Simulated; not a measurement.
# 1T-CrSe2 monolayer in a perpendicular field, part 2 of 4

Aim: how the 1T-CrSe2 monolayer screens a field along its normal, and what the field does to its bands. A positive field points along +c.

Plane-wave DFT, PBE+U-D3(BJ), built-in PAW.

So far. Step 2 (Relaxation): The lattice constant a goes from 3.210 to 3.430 Å.

### 3. Atoms held, field 0

A sawtooth potential applies the field, turning back in the middle of the vacuum. With the dipole correction the typed value is the field outside the slab. The induced dipole is small, so the SCF threshold is tight.

The cell differs from the one that the last finished run ended in (c 30.337 → 21.159 Å).

input.yaml

```yaml
crystal:
  lattice:
    - [3.4298932211, 0.0, 0.0]
    - [-1.7149466106, 2.9703746618, 0.0]
    - [0.0, 0.0, 21.1586964401]
  atoms:
    - { symbol: Se, position: [0.6666666667, 0.3333333333, 0.4253570169], spin: -0.26 }
    - { symbol: Cr, position: [0.0, 0.0, 0.5], spin: 2.99 }
    - { symbol: Se, position: [0.3333333333, 0.6666666667, 0.5746429831], spin: -0.26 }
magnetization:
  spin_polarized: true
kpoints:
  mp_grid: { grid: [18, 18, 1] }
  band_path:
    path: [[0, 0, 0], [0.5, 0, 0], [0.33333333, 0.33333333, 0], [0, 0, 0]]
    npoints: 16
hamiltonian:
  xc: pbe
  dispersion: d3bj
  hubbard: { sites: [{ species: Cr, l: d, u_eff: 3.0 }] }
scf:
  occupations: { method: fermi_dirac, width: 0.02585 }
  convergence: { dr2_threshold: 1.0e-10 }
efield:
  axis: 3
  dipole_correction: true
  ramp_position: 0.97
  ramp_width: 0.06
  amplitude: 0
output:
  dos: { projected: true, e_range: [-6, 5] }
  bader: true
  write_potential: true
  write_density: true
  volumetric_format: npy
  elf: true
```

On the command line:

```console
> dft run input.yaml --threads 4 --pin off --max-ram 6144MiB --backend cpu --events-out ev --progress --plain --runs-dir out
```

Numbers of over 12 decimals in the logs are rounded to 6 here.

Output:

```text
[...]
Crystal: 3 atoms, lattice volume = 215.566 Å³
Basis set: ecut = 420 eV, 4187 PW (Γ)
Bands: 30, of which v1, the nominal top of the filled ones, is band 23 counted from 1 (22 counted from 0)
Symmetry: 6 space group operations
k-points: 37 of 324 (time reversal used)
[...]
Starting moments: Σ|m| = 3.51 μB on 3 of 3 sites
[...]
SCF iter   1: F=—  HF=-14317.335205 eV  |F-HF|=—  |Δ(HF+E_count)|=         —  Δρ=6.26e-2 (↑6.26e-2 ↓2.50e-2)  dr2=1.86e1  dr2_m=1.35e0  M=2.000 μB ∫|m|=2.836 μB  β_m=0.30  ethr=3.10e-3  p=0.000 e·Å  D=2.43e-14 V/Å  ΔV_dip=-0.00 eV  dr2_dipole=8.74e-8  V_vac-E_F(+/−)=5.22/5.22 eV  ⟨swp⟩=9.9  Hψ=11170  notcnv=0
efield: sawtooth ramp at fractional position 0.9700 (set: `efield.ramp_position`, or a place that a band, a saddle search or an elastic batch's reference lends), width 0.0600; the density the first Hamiltonian is built on has a dipole p = 0.000 e·Å; the dipole correction subtracts the counter field D = 2.43e-14 V/Å, which shifts the + side's vacuum level by -0.00 eV against the − side's; the planar-averaged density in the ramp window peaks in size at 2.6e-6 e/Å³
[...]
SCF iter   2: F=—  HF=-14315.911471 eV  |F-HF|=—  |Δ(HF+E_count)|=    1.42e0  Δρ=2.71e-2 (↑2.71e-2 ↓1.29e-2)  dr2=2.45e0  dr2_m=4.45e-1  M=2.601 μB ∫|m|=4.066 μB  β_m=1.00  ethr=3.10e-3  p=0.000 e·Å  D=3.63e-8 V/Å  ΔV_dip=-0.00 eV  dr2_dipole=9.77e-9  V_vac-E_F(+/−)=6.69/6.69 eV  ⟨swp⟩=3.5  Hψ=5399  notcnv=0  defer=147  κ⁻¹=1.0e0(r=1)
[...]
SCF iter   8: F=—  HF=-14316.100550 eV  |F-HF|=—  |Δ(HF+E_count)|=   1.10e-2  Δρ=2.68e-4 (↑2.68e-4 ↓1.96e-4)  dr2=7.86e-4  dr2_m=2.61e-5  M=2.509 μB ∫|m|=4.204 μB  β_m=1.20  ethr=5.38e-7  p=-0.002 e·Å  D=-1.29e-3 V/Å  ΔV_dip=0.03 eV  dr2_dipole=1.81e-4  V_vac-E_F(+/−)=5.96/5.93 eV  ⟨swp⟩=2.0  Hψ=2877  notcnv=0  defer=160  κ⁻¹=1.0e0(r=1)
density mixer auto → broyden: no gap read (density of states about μ 0.98 of a free-electron gas's, 14 screened modes)
SCF iter   9: F=—  HF=-14316.109283 eV  |F-HF|=—  |Δ(HF+E_count)|=   8.73e-3  Δρ=4.13e-4 (↑4.13e-4 ↓3.82e-4)  dr2=1.33e-2  dr2_m=1.88e-5  M=2.518 μB ∫|m|=4.187 μB  β_m=1.20  ethr=5.38e-7  p=0.007 e·Å  D=5.57e-3 V/Å  ΔV_dip=-0.12 eV  dr2_dipole=3.41e-3  V_vac-E_F(+/−)=5.91/6.02 eV  ⟨swp⟩=3.8  Hψ=4880  notcnv=0  defer=161  κ⁻¹=3.5e-2(r=2)
[...]
SCF iter  22: F=-14316.114451 eV  HF=-14316.114451 eV  |F-HF|=3.64e-12  |Δ(HF+E_count)|=  7.28e-12  Δρ=1.61e-8 (↑1.61e-8 ↓1.44e-8)  dr2=1.06e-12  dr2_m=4.41e-14  M=2.543 μB ∫|m|=4.113 μB  ethr=1.00e-12  p=-0.000 e·Å  D=-1.02e-8 V/Å  ΔV_dip=0.00 eV  dr2_dipole=1.08e-15  V_vac-E_F(+/−)=6.00/6.00 eV  ⟨swp⟩=2.4  Hψ=4356  notcnv=0
[...]
SCF 1 converged in 22 iterations: F = -14316.114451 eV  dr2 = 1.06e-12
[...]
this state was not tested for a lower state beside it, because the mixer in use, unlike msr1, does not test its closes by its own steps (another_mixer; see scf.mixing.algorithm and scf.lower_state_search)
NSCF: frozen V_eff on 49 k-points
efield: sawtooth ramp at fractional position 0.9700 (kept from the solve that this one continues, or follows in the run), width 0.0600; the density the first Hamiltonian is built on has a dipole p = -0.000 e·Å; the dipole correction subtracts the counter field D = -1.02e-8 V/Å, which shifts the + side's vacuum level by +0.00 eV against the − side's; the planar-averaged density in the ramp window peaks in size at 2.7e-6 e/Å³
SCF converged after 22 iterations
Magnetization: 2.5429 μB (24.2714 up, 21.7286 down)
Absolute magnetization: 4.0795 μB (∫|ρ↑−ρ↓|, with the PAW one-centre terms)
[...]
Per-site moments (μB) at R_I (Å): [(-0.268077, 1.044833), (2.989971, 1.044833), (-0.268077, 1.044833)]
Free energy (F): -14316.114451 eV
[...]
Internal energy: -14316.111303 eV  (E = F + TS)
E sigma→0 (E₀):  -14316.112877 eV
Entropy (-TS):   -0.003149 eV (-1.050 meV/atom)
Fermi energy:    -1.583646 eV
Dipole field:    D = 0.000000 V/Å  (p = 0.000000 e·Å, saw-weighted, corrected)
Work function:   Φ+ = 5.9971 eV   Φ− = 5.9971 eV
Levels:          The Fermi level and band energies are counted from a zero that moves with the ramp; work functions are not
[...]
--- Band table (eV; the first three rows and the last of 74) ---
  k-point 0 ↑: bands = [... 19 lower, -3.1171, -3.1171, -2.9757, -2.5060, -0.0470, -0.0470, 1.6537, 1.6537, ... 3 higher]
  k-point 1 ↑: bands = [... 19 lower, -3.2139, -3.1485, -2.9973, -2.3845, -0.2476, -0.0753, 1.4180, 1.6135, ... 3 higher]
  k-point 2 ↑: bands = [... 19 lower, -3.4146, -3.2361, -3.0620, -2.1630, -0.7127, -0.1670, 0.9015, 1.5149, ... 3 higher]
  k-point 36 ↓: bands = [... 19 lower, -4.0943, -3.0085, -3.0085, 2.4747, 2.4747, 2.6114, 2.6185, 2.6185, ... 3 higher]
Occupation matrices written to <dir>
--- Bader charges: 3 sites ---
  site symbol  charge [e]  shift [e]    m [muB]
     0     Se     -0.5477     0.0006    -0.3235
     1     Cr      1.0953     0.0012     3.1899
     2     Se     -0.5477     0.0006    -0.3235
  estimated error of the sums over rays = 5.4e-4 e
```

Elapsed: 32 s, on 4 threads of Arm Neoverse V2, shared host; peak memory 0.89 GiB; 2.1 min of CPU time.

Numbers from this step:

```yaml
energy_at_zero_smearing: -14316.1129 eV
total_moment: 2.543 μB
site_moments: -0.2681, 2.990, -0.2681 μB
work_function_upper_face: 5.997 eV
dipole_along_the_normal: 3.87e-8 e·Å
```

Running mean over a fixed 2.8 Å (it still follows the layers) of the planar mean; the ramp of the sawtooth is left out. The electron's electrostatic potential energy less the Fermi level by z:

| z (Å) | electron's electrostatic potential energy less the Fermi level (eV) |
| --- | --- |
| 3.0 | 6.00 |
| 3.5 | 6.00 |
| 4.0 | 6.00 |
| 4.5 | 6.00 |
| 5.0 | 5.99 |
| 5.5 | 5.99 |
| 6.0 | 5.95 |
| 6.5 | 5.77 |
| 7.0 | 4.99 |
| 7.5 | 3.47 |
| 8.0 | 1.76 |
| 8.5 | -0.00623 |
| 9.0 | -2.08 |
| 9.5 | -4.18 |
| 10.0 | -5.02 |
| 10.5 | -5.14 |
| 11.0 | -5.08 |
| 11.5 | -4.62 |
| 12.0 | -2.80 |
| 12.5 | -0.602 |
| 13.0 | 1.20 |
| 13.5 | 2.94 |
| 14.0 | 4.55 |
| 14.5 | 5.63 |
| 15.0 | 5.92 |
| 15.5 | 5.98 |
| 16.0 | 5.99 |
| 16.5 | 6.00 |
| 17.0 | 6.00 |
| 17.5 | 6.00 |
| 18.0 | 6.00 |

The density of states has structure finer than the step of the table below, so its rows give means over 0.25 eV, whole bins alone (the curve runs from -6 to 1.99 eV). Peaks (eV: height): total -3.240: 10.7, -2.440: 15.5, -2.200: 5.67, -1.670: 6.82, -1.120: 5.35, -0.820: 7.28, -0.540: 6.65; up -3.240: 9.39, -2.440: 15.1, -2.220: 4.02, -1.670: 4.76, -1.120: 3.15, -0.820: 5.06, -0.430: 3.55; down -3.410: 2.22, -3.160: 2.13, -2.280: 2.38, -1.670: 2.07, -1.040: 2.71, -0.600: 2.64, -0.540: 4.85.

Density of states against energy, zero at the Fermi level; means over each step; values in states/eV a cell:

| energy (eV) | total | up | down |
| --- | --- | --- | --- |
| -5.50 | 0 | 0 | 0 |
| -5.25 | 0.108 | 0.108 | 0 |
| -5.00 | 0.481 | 0.481 | 0 |
| -4.75 | 0.662 | 0.662 | 0 |
| -4.50 | 1.12 | 0.894 | 0.222 |
| -4.25 | 1.43 | 0.941 | 0.485 |
| -4.00 | 2.12 | 1.53 | 0.584 |
| -3.75 | 3.25 | 1.70 | 1.56 |
| -3.50 | 3.19 | 1.46 | 1.73 |
| -3.25 | 4.06 | 2.43 | 1.63 |
| -3.00 | 1.06 | 0.460 | 0.597 |
| -2.75 | 0.793 | 0.413 | 0.379 |
| -2.50 | 3.44 | 2.99 | 0.441 |
| -2.25 | 4.41 | 2.74 | 1.67 |
| -2.00 | 3.72 | 2.46 | 1.26 |
| -1.75 | 4.24 | 2.76 | 1.48 |
| -1.50 | 4.18 | 2.27 | 1.90 |
| -1.25 | 3.95 | 1.72 | 2.23 |
| -1.00 | 3.30 | 1.02 | 2.29 |
| -0.75 | 4.19 | 2.09 | 2.11 |
| -0.50 | 3.78 | 2.13 | 1.64 |
| -0.25 | 1.96 | 1.48 | 0.482 |
| 0.00 | 1.31 | 0.944 | 0.364 |
| 0.25 | 1.01 | 0.715 | 0.294 |
| 0.50 | 0.801 | 0.561 | 0.240 |
| 0.75 | 0.620 | 0.421 | 0.199 |
| 1.00 | 0.505 | 0.339 | 0.167 |
| 1.25 | 0.311 | 0.302 | 0.00973 |
| 1.50 | 0.257 | 0.257 | 0 |
| 1.75 | 0.997 | 0.997 | 0 |

Projected DOS per atom over height of the atomic layer and energy from the Fermi level. Layers: Se Cr Se from below.

Ten even steps from '_' (0.00 states/eV) to '@' (1.77 states/eV), each cell a mean:
```
..--..
______
..__..
..__..
::__::
::..::
++--++
%%++%%
**##**
##%%##
**@@**
**@@**
--**--
......
**%%**
##==##
--==--
::::::
......
______
______
______
```
Columns: height of the atomic layer (Å) from 9 to 12.2; rows upwards: energy from the Fermi level (eV) from -5.96 to 1.96.

Projected DOS per atom, spin up over height of the atomic layer and energy from the Fermi level. Layers: Se Cr Se from below.

Ten even steps from '_' (0.00 states/eV) to '@' (1.58 states/eV), each cell a mean:
```
::--::
______
______
..__..
..__..
::..::
==--==
--==--
..++..
::##::
--@@--
--@@--
::##::
__..__
::##::
--==--
::==::
..::..
......
______
______
______
```
Columns: height of the atomic layer (Å) from 9 to 12.2; rows upwards: energy from the Fermi level (eV) from -5.96 to 1.96.

Projected DOS per atom, spin down over height of the atomic layer and energy from the Fermi level. Layers: Se Cr Se from below.

Values in states/eV, 22 rows by 3 columns, each cell a mean:
```
0.00 0.00 0.00
0.00 0.00 0.00
0.05 0.00 0.05
0.09 0.02 0.09
0.12 0.03 0.12
0.16 0.04 0.16
0.34 0.07 0.34
0.90 0.34 0.90
0.91 0.40 0.91
0.88 0.34 0.88
0.57 0.21 0.57
0.67 0.19 0.67
0.20 0.06 0.20
0.21 0.06 0.21
0.72 0.18 0.72
0.73 0.16 0.73
0.29 0.11 0.29
0.16 0.07 0.16
0.00 0.00 0.00
0.00 0.00 0.00
0.00 0.00 0.00
0.00 0.00 0.00
```
Columns: height of the atomic layer (Å) from 9 to 12.2; rows upwards: energy from the Fermi level (eV) from -5.96 to 1.96.

Deep bands are left out, so band numbers here count from the lowest band kept and differ from the log's. Electronic bands along the path, in eV, zero at the Fermi level; # counts the bands kept:

| point | up #6 | up #7 | up #8 | up #9 | down #3 | down #4 | down #5 | down #6 |
| --- | --- | --- | --- | --- | --- | --- | --- | --- |
| Γ | -1.39 | -0.92 | 1.54 | 1.54 | -0.57 | -0.57 | 1.17 | 1.17 |
| halfway | -1.70 | -0.59 | -0.18 | 0.87 | -1.95 | -0.78 | -0.74 | 0.13 |
| M | -1.38 | -1.26 | -0.88 | -0.25 | -1.62 | -1.49 | -1.05 | -0.48 |
| halfway | -1.85 | -1.10 | -0.76 | -0.49 | -1.89 | -1.69 | -1.48 | -1.41 |
| K | -2.14 | -1.34 | -0.62 | -0.62 | -3.26 | -2.51 | -1.42 | -1.42 |
| halfway | -1.66 | -0.74 | -0.19 | 0.34 | -2.20 | -1.11 | -0.89 | -0.50 |
| Γ | -1.39 | -0.92 | 1.54 | 1.54 | -0.57 | -0.57 | 1.17 | 1.17 |

Spin density in the ca plane at fractional y = 0.000, with atoms of Cr within 0.2 Å of it.

Ten even steps from '0' (0.0 e/Å³) to '9' (4.1 e/Å³), each cell a mean:
```
00000000000000000000000374100000000000000000
00000000000000000000000011000000000000000000
00000000000000000000000000000000000000000000
00000000000000000000000000000000000000000000
00000000000000000000000000000000000000000000
00000000000000000000000000000000000000000000
00000000000000000000000000000000000000000000
00000000000000000000000132000000000000000000
00000000000000000000001497200000000000000000
```
Columns run along c (16.0 Å, from fractional 0.08 to 0.84 of the cell), rows up along a (3.4 Å). Atoms in or near the plane, at fractional coordinates: Cr at (0.50, 0.00).

Electrostatic potential energy in the ca plane at fractional y = 0.000, with atoms of Cr within 0.2 Å of it. With pseudopotentials it is smooth inside the atoms' cores, unlike the true potential.

Ten even steps from '0' (-32 eV) to '9' (4 eV), each cell a mean:
```
99999999999999999999973000168999999999999999
99999999999999999999886201478999999999999999
99999999999999999998888767788889999999999999
99999999999999999987678888876689999999999999
99999999999999999986678899876679999999999999
99999999999999999987778888887789999999999999
99999999999999999998887534688899999999999999
99999999999999999999984000278999999999999999
99999999999999999999972000068999999999999999
```
Columns run along c (16.0 Å, from fractional 0.08 to 0.84 of the cell; values clipped at the 3rd and 97th percentile), rows up along a (3.4 Å). Atoms in or near the plane, at fractional coordinates: Cr at (0.50, 0.00).

Valence density in the ca plane at fractional y = 0.000, with atoms of Cr within 0.2 Å of it. It is the smooth field of the valence electrons, not physical close to the nuclei.

Ten steps, logarithmic in the rise over the least value, from '0' (0 e/Å³) to '9' (19 e/Å³), each cell a mean:
```
00000000000000000000113798521000000000000000
00000000000000000001112455311100000000000000
00000000000000000011221122122110000000000000
00000000000000000012221111122211000000000000
00000000000000000012222111122221000000000000
00000000000000000012221111122211000000000000
00000000000000000001112233211110000000000000
00000000000000000000113677421100000000000000
00000000000000000000014899621000000000000000
```
Columns run along c (16.0 Å, from fractional 0.08 to 0.84 of the cell), rows up along a (3.4 Å). Atoms in or near the plane, at fractional coordinates: Cr at (0.50, 0.00).

The work function of the upper face is 6.00 eV.

### 4. Single point, field 0.03 V/Å

input.yaml: that of step 3 with these lines changed.

```diff
@@ -28,6 +28,4 @@
   ramp_width: 0.06
-  amplitude: 0
+  amplitude: 0.03
 output:
-  dos: { projected: true, e_range: [-6, 5] }
-  bader: true
   write_potential: true
@@ -35,2 +33 @@
   volumetric_format: npy
-  elf: true
```

Output:

```text
[...]
Crystal: 3 atoms, lattice volume = 215.566 Å³
Basis set: ecut = 420 eV, 4187 PW (Γ)
Bands: 30, of which v1, the nominal top of the filled ones, is band 23 counted from 1 (22 counted from 0)
Symmetry: 6 space group operations
k-points: 37 of 324 (time reversal used)
[...]
Starting moments: Σ|m| = 3.51 μB on 3 of 3 sites
[...]
k-point 1 ↑: bands = [... 19 lower, -3.2140, -3.1486, -2.9973, -2.3845, -0.2477, -0.0754, 1.4180, 1.6135, ... 3 higher]
  k-point 2 ↑: bands = [... 19 lower, -3.4146, -3.2362, -3.0621, -2.1630, -0.7127, -0.1671, 0.9015, 1.5149, ... 3 higher]
  k-point 36 ↓: bands = [... 19 lower, -4.0943, -3.0115, -3.0056, 2.4733, 2.4760, 2.6114, 2.6179, 2.6191, ... 3 higher]
Occupation matrices written to <dir>
[key lines of the parts left out:]
SCF converged after 21 iterations
Magnetization: 2.5429 μB (24.2714 up, 21.7286 down)
Free energy (F): -14316.114588 eV
Fermi energy:    -1.583685 eV
Dipole field:    D = 0.007667 V/Å  (p = 0.009134 e·Å, saw-weighted, corrected)
```

Elapsed: 24 s, on 4 threads; peak memory 0.9 GiB.

The dipole is 0.00913 e·Å.

### 5. Atoms held, field -0.03 V/Å

input.yaml: that of step 4 with these lines changed.

```diff
@@ -28,3 +28,3 @@
   ramp_width: 0.06
-  amplitude: 0.03
+  amplitude: -0.03
 output:
```

Output:

```text
[...]
Crystal: 3 atoms, lattice volume = 215.566 Å³
Basis set: ecut = 420 eV, 4187 PW (Γ)
Bands: 30, of which v1, the nominal top of the filled ones, is band 23 counted from 1 (22 counted from 0)
Symmetry: 6 space group operations
k-points: 37 of 324 (time reversal used)
[...]
Starting moments: Σ|m| = 3.51 μB on 3 of 3 sites
[...]
k-point 1 ↑: bands = [... 19 lower, -3.2140, -3.1486, -2.9973, -2.3845, -0.2477, -0.0754, 1.4180, 1.6135, ... 3 higher]
  k-point 2 ↑: bands = [... 19 lower, -3.4146, -3.2362, -3.0621, -2.1630, -0.7127, -0.1671, 0.9015, 1.5149, ... 3 higher]
  k-point 36 ↓: bands = [... 19 lower, -4.0943, -3.0115, -3.0056, 2.4733, 2.4760, 2.6114, 2.6179, 2.6191, ... 3 higher]
Occupation matrices written to <dir>
[key lines of the parts left out:]
SCF converged after 21 iterations
Magnetization: 2.5429 μB (24.2714 up, 21.7286 down)
Free energy (F): -14316.114588 eV
Fermi energy:    -1.583685 eV
Dipole field:    D = -0.007666 V/Å  (p = -0.009132 e·Å, saw-weighted, corrected)
```

Wall time 26 s (4 threads); peak memory 0.89 GiB.

The dipole is -0.00913 e·Å.

### 6. Single point, field 0.15 V/Å

input.yaml: that of step 5 with these lines changed.

```diff
@@ -28,3 +28,3 @@
   ramp_width: 0.06
-  amplitude: -0.03
+  amplitude: 0.15
 output:
```

Output:

```text
[...]
Crystal: 3 atoms, lattice volume = 215.566 Å³
Basis set: ecut = 420 eV, 4187 PW (Γ)
Bands: 30, of which v1, the nominal top of the filled ones, is band 23 counted from 1 (22 counted from 0)
Symmetry: 6 space group operations
k-points: 37 of 324 (time reversal used)
[...]
Starting moments: Σ|m| = 3.51 μB on 3 of 3 sites
[...]
k-point 1 ↑: bands = [... 19 lower, -3.2151, -3.1495, -2.9987, -2.3851, -0.2487, -0.0764, 1.4170, 1.6126, ... 3 higher]
  k-point 2 ↑: bands = [... 19 lower, -3.4157, -3.2372, -3.0632, -2.1638, -0.7137, -0.1681, 0.9005, 1.5140, ... 3 higher]
  k-point 36 ↓: bands = [... 19 lower, -4.0952, -3.0241, -2.9949, 2.4669, 2.4805, 2.6105, 2.6146, 2.6207, ... 3 higher]
Occupation matrices written to <dir>
[key lines of the parts left out:]
SCF converged after 22 iterations
Magnetization: 2.5429 μB (24.2715 up, 21.7285 down)
Free energy (F): -14316.117877 eV
Fermi energy:    -1.584625 eV
Dipole field:    D = 0.038337 V/Å  (p = 0.045670 e·Å, saw-weighted, corrected)
```

It took 27 s on 4 threads; peak memory 0.89 GiB.

The dipole is 0.0457 e·Å.

### 7. Atoms held, field 0.25 V/Å

input.yaml: that of step 6 with these lines changed.

```diff
@@ -28,3 +28,3 @@
   ramp_width: 0.06
-  amplitude: 0.15
+  amplitude: 0.25
 output:
```

Output:

```text
[...]
Crystal: 3 atoms, lattice volume = 215.566 Å³
Basis set: ecut = 420 eV, 4187 PW (Γ)
Bands: 30, of which v1, the nominal top of the filled ones, is band 23 counted from 1 (22 counted from 0)
Symmetry: 6 space group operations
k-points: 37 of 324 (time reversal used)
[...]
Starting moments: Σ|m| = 3.51 μB on 3 of 3 sites
[...]
k-point 1 ↑: bands = [... 19 lower, -3.2171, -3.1513, -3.0012, -2.3861, -0.2506, -0.0782, 1.4152, 1.6109, ... 3 higher]
  k-point 2 ↑: bands = [... 19 lower, -3.4176, -3.2390, -3.0653, -2.1652, -0.7156, -0.1699, 0.8986, 1.5122, ... 3 higher]
  k-point 36 ↓: bands = [... 19 lower, -4.0967, -3.0356, -2.9868, 2.4605, 2.4832, 2.6087, 2.6109, 2.6210, ... 3 higher]
Occupation matrices written to <dir>
[key lines of the parts left out:]
SCF converged after 22 iterations
Magnetization: 2.5430 μB (24.2715 up, 21.7285 down)
Free energy (F): -14316.123967 eV
Fermi energy:    -1.586374 eV
Dipole field:    D = 0.063907 V/Å  (p = 0.076132 e·Å, saw-weighted, corrected)
```

It took 27 s on 4 threads; peak memory 0.89 GiB; 1.7 min of CPU time.

The dipole is 0.0761 e·Å.

### 8. Single point, field -0.25 V/Å

input.yaml: that of step 7 with these lines changed.

```diff
@@ -28,4 +28,6 @@
   ramp_width: 0.06
-  amplitude: 0.25
+  amplitude: -0.25
 output:
+  dos: { projected: true, e_range: [-6, 5] }
+  bader: true
   write_potential: true
@@ -33 +35,2 @@
   volumetric_format: npy
+  elf: true
```

Output:

```text
[...]
Crystal: 3 atoms, lattice volume = 215.566 Å³
Basis set: ecut = 420 eV, 4187 PW (Γ)
Bands: 30, of which v1, the nominal top of the filled ones, is band 23 counted from 1 (22 counted from 0)
Symmetry: 6 space group operations
k-points: 37 of 324 (time reversal used)
[...]
Starting moments: Σ|m| = 3.51 μB on 3 of 3 sites
[...]
k-point 36 ↓: bands = [... 19 lower, -4.0967, -3.0356, -2.9868, 2.4605, 2.4832, 2.6087, 2.6109, 2.6210, ... 3 higher]
Occupation matrices written to <dir>
--- Bader charges: 3 sites ---
  site symbol  charge [e]  shift [e]    m [muB]
     0     Se     -0.5344     0.0006    -0.3256
     1     Cr      1.0953     0.0012     3.1900
     2     Se     -0.5609     0.0006    -0.3214
  estimated error of the sums over rays = 5.3e-4 e
[key lines of the parts left out:]
SCF converged after 22 iterations
Magnetization: 2.5430 μB (24.2715 up, 21.7285 down)
Free energy (F): -14316.123967 eV
Fermi energy:    -1.586374 eV
Dipole field:    D = -0.063907 V/Å  (p = -0.076132 e·Å, saw-weighted, corrected)
```

Elapsed: 32 s, on 4 threads; peak memory 0.89 GiB; 2.1 min of CPU time.

The dipole is -0.0761 e·Å.

(Continued in part 3 of 4.)

[Logs are printed without paths, hosts, clocks, repeated set-up lines and the standing remarks that a program may print on its own settings, such as how far it seeks lower states.]

[Hosts, paths, dates, database ids (printed as entryN), source tags and the programs' standing remarks are cut or masked in the printed files.]

[Maps of the electrostatic potential energy from the program leave out the sawtooth potential of an applied field or a dipole correction, so their vacuum need not be flat; planar profiles and work functions include it.]
